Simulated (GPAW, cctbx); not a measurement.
## What do these deviations say about the bonding?

Na3Tl2GaTe4, C222 (no. 21), a = 7.0218 Å, b = 14.7146 Å, c = 7.1778 Å, α = 90.00°, β = 90.00°, γ = 90.00°.

```
atom  mult.       x       y       z
 Tl1      4     3/4     3/4  0.8474
 Te1      8  0.2109  0.8869  0.7878
 Ga1      2       0       0       0
 Na1      2       0       0     1/2
 Na2      2     1/2       0       0
 Na3      2     1/2       0     1/2
```

The cell comes from substitution in a known structure type and wasn't matched to any measured phase.

Absolute values of the static structure factors of the conventional cell from DFT (PBE, GPAW) against free spherical atoms, in electrons:

```
hkl  d (Å)  free atoms  crystal
020  7.357      134.25   133.65
001  7.178      313.89   314.37
110  6.337      111.62   112.05
021  5.138      125.30   125.01
111  4.751       56.13    55.68
130  4.021       11.46    11.91
040  3.679       55.75    54.79
002  3.589      315.20   316.28
200  3.511      505.22   506.06
131  3.508      530.98   532.13
```

**Question.** Which way does charge move, and which reflections show it best?

Project each element's phase sum on the total phase. |F| rises if density moves to atoms that scatter in phase and falls if it moves to atoms that scatter against it; the rule is for low angles, since changes of shape take over beyond. Where all elements are in phase the terms compete, and the compactness of the donor's and the acceptor's density matters too.

| hkl | Tl in phase | Te in phase | Ga in phase | Na in phase | change (e) | (%) |
| --- | --- | --- | --- | --- | --- | --- |
| 020 | +4.0 | -1.2 | -2.0 | -6.0 | -0.59 | -0.4 |
| 001 | +2.3 | +1.9 | +2.0 | -2.0 | +0.48 | +0.2 |
| 110 | 0.0 | +1.5 | +2.0 | -2.0 | +0.43 | +0.4 |
| 021 | +2.3 | -0.3 | -2.0 | +2.0 | -0.28 | -0.2 |
| 111 | +0.7 | -0.7 | +2.0 | -2.0 | -0.45 | -0.8 |
| 130 | 0.0 | +1.0 | -2.0 | +2.0 | +0.45 | +4.0 |
| 040 | +4.0 | -7.6 | +2.0 | +6.0 | -0.97 | -1.7 |
| 002 | +1.4 | +7.1 | -2.0 | -6.0 | +1.08 | +0.3 |

Low-angle reflections that set elements apart and change by more than 0.05 e: 020, 001, 110, 021, 111, 130, 040 and 002. The signs fit a gain of density on Te and a loss on Tl, Ga and Na. The best witness is 130, +4.0 %, where Te enters with +1.0. The real-space density agrees: Voronoi charges Tl +0.28, Te -0.29, Ga +0.08, Na +0.17 e. The shortest bond, Te–Ga, has Δρ = +0.08 e/Å³ at its midpoint.

Run times and hardware (Na3Tl2GaTe4), on shared hosts:

| program | run | level | atoms | k-mesh | cutoff | hardware | wall time |
| --- | --- | --- | --- | --- | --- | --- | --- |
| GPAW | relaxation | PBE | 10 | 3×4×4 | 570 eV | 4 MPI ranks of Arm Neoverse V1 | 31 min |
| GPAW | SCF and density | PBE | 10 | 4×4×4 | 450 eV | 4 MPI ranks of Arm Neoverse V1 | 57 s |
| cctbx | structure factors | – | – | – | – | 1 thread of Arm Neoverse V1 | 0.32 s |

Each time is that of one step. Some steps read the files of earlier runs, which need not all be listed here.

[Outputs are excerpts: Python notices, other lines and further rows are left out; steps that failed or that the build refused (PBEsol, TPSS) are not shown.]

[Logs are printed without paths, hosts, clocks, repeated set-up lines and the standing remarks that a program may print on its own settings, such as how far it seeks lower states.]
